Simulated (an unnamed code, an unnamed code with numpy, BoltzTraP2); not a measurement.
Entries from a set of simulations; values are calculated unless marked as measured.

## What limits the mobility in LiTlCl2 (invented, CuAu-ordered zincblende type)

It takes space group P-4m2 (No. 115, tetragonal). Conventional cell: a = 4.147 Å, b = 4.147 Å, c = 6.799 Å, α = 90.00°, β = 90.00°, γ = 90.00°. Li has 4 Cl at 2.41 Å nearest. Tl has 4 Cl at 3.01 Å nearest. Cl has 2 Li at 2.41 Å and 2 Tl at 3.01 Å nearest. Farther neighbours and most contacts between anions are not listed.

```yaml
method: DFT PBEsol, scalar-relativistic, plane waves, PAW
program: the unnamed code and the unnamed code with numpy post-processing
settings_of_one_run: cutoff 420 eV, 6×6×4 k-mesh, fixed occupations
cost: 3 runs, 69 s in all on 2 threads of Intel Xeon 6975P-C (Granite Rapids), shared host (the runs of this entry)
notes: The structure was built from a prototype and need not be the compound’s stable phase. The continuum model cannot tell whether a carrier traps itself on a few atoms, as holes do in many halides and oxides. These are closed-form models on parabolic, isotropic bands, good for trends. They leave out intervalley, optical deformation and piezoelectric scattering, so where polar coupling is weak the mobilities can be several times too high, for holes up to ten times. Semilocal functionals usually give gaps that are too small, and light masses that are too light along with them. Spin–orbit coupling is left out, which can shift and split bands of the heavier elements. The structure was built on a prototype and is not known to exist; its stability against other structures was not tested.
electron_polaron: α = 3.79, binding 133 meV, Hellwarth mobility (polar modes) 4.41 cm²/Vs at 300 K
hole_polaron: α = 3.48, binding 122 meV, Hellwarth mobility (polar modes) 5.1 cm²/Vs at 300 K
```

Both carriers couple with intermediate strength, and form large polarons of raised mass. No relaxation-time mobility is given for the electron: its polar coupling is too strong for a scattering picture.

### Sc2AsP (invented, CuAu-ordered zincblende type): polar coupling, polarons and model mobilities

Symmetry: P-4m2, No. 115, tetragonal system. The conventional cell has a = 4.217 Å, b = 4.217 Å, c = 5.930 Å, α = 90.00°, β = 90.00°, γ = 90.00°. Nearest to P lie 4 Sc at 2.55 Å. Nearest to As lie 4 Sc at 2.61 Å. Sc has 2 P at 2.55 Å and 2 As at 2.61 Å nearest. Farther neighbours are not listed.

```yaml
method: DFT PBEsol, scalar-relativistic, plane waves, PAW
program: the unnamed code and the unnamed code with numpy post-processing
settings_of_one_run: cutoff 420 eV, 6×6×6 k-mesh, fixed occupations
cost: 3 runs, 2 min in all on 2 threads of Intel Xeon 6975P-C (Granite Rapids), shared host (the runs of this entry)
notes: The structure was built from a prototype and need not be the compound’s stable phase. The continuum model cannot tell whether a carrier traps itself on a few atoms, as holes do in many halides and oxides. Two models stand side by side: the polaron model dresses the carrier and counts polar modes alone, while the relaxation-time model keeps the bare mass and adds acoustic and impurity scattering, so their mobilities need not agree. Hellwarth’s formula also reads low where kT is well under the phonon energy, by about 3kT/2ħω. These are closed-form models on parabolic, isotropic bands, good for trends. They leave out intervalley, optical deformation and piezoelectric scattering, so where polar coupling is weak the mobilities can be several times too high, for holes up to ten times. Semilocal functionals usually give gaps that are too small, and light masses that are too light along with them. Spin–orbit coupling is left out, which can shift and split bands of the heavier elements. The structure was built on a prototype and is not known to exist; its stability against other structures was not tested.
electron_polaron: α = 1.05, binding 46.6 meV, Hellwarth mobility (polar modes) 13 cm²/Vs at 300 K
hole_polaron: α = 1.54, binding 69.2 meV, Hellwarth mobility (polar modes) 5.62 cm²/Vs at 300 K
electron_mobility_model_300_k_1e17_cm_minus3: 11.4 cm²/Vs
hole_mobility_model_300_k_1e17_cm_minus3: 3.05 cm²/Vs
froehlich_estimate_of_the_gap_shift: -113.2 meV, zero-point, weak-coupling estimate
```

The relaxation-time mobilities include in-scattering, computed again from the inputs after a first pass without it. Both carriers couple with intermediate strength, and form large polarons of raised mass.

[Launcher and loader lines and one remark on files are left out of these logs.]

[Logs are printed without paths, hosts, clocks, repeated set-up lines and the standing remarks that a program may print on its own settings, such as how far it seeks lower states.]

[Hosts, paths, dates, database ids (printed as entryN), source tags and the programs' standing remarks are cut or masked in the printed files.]
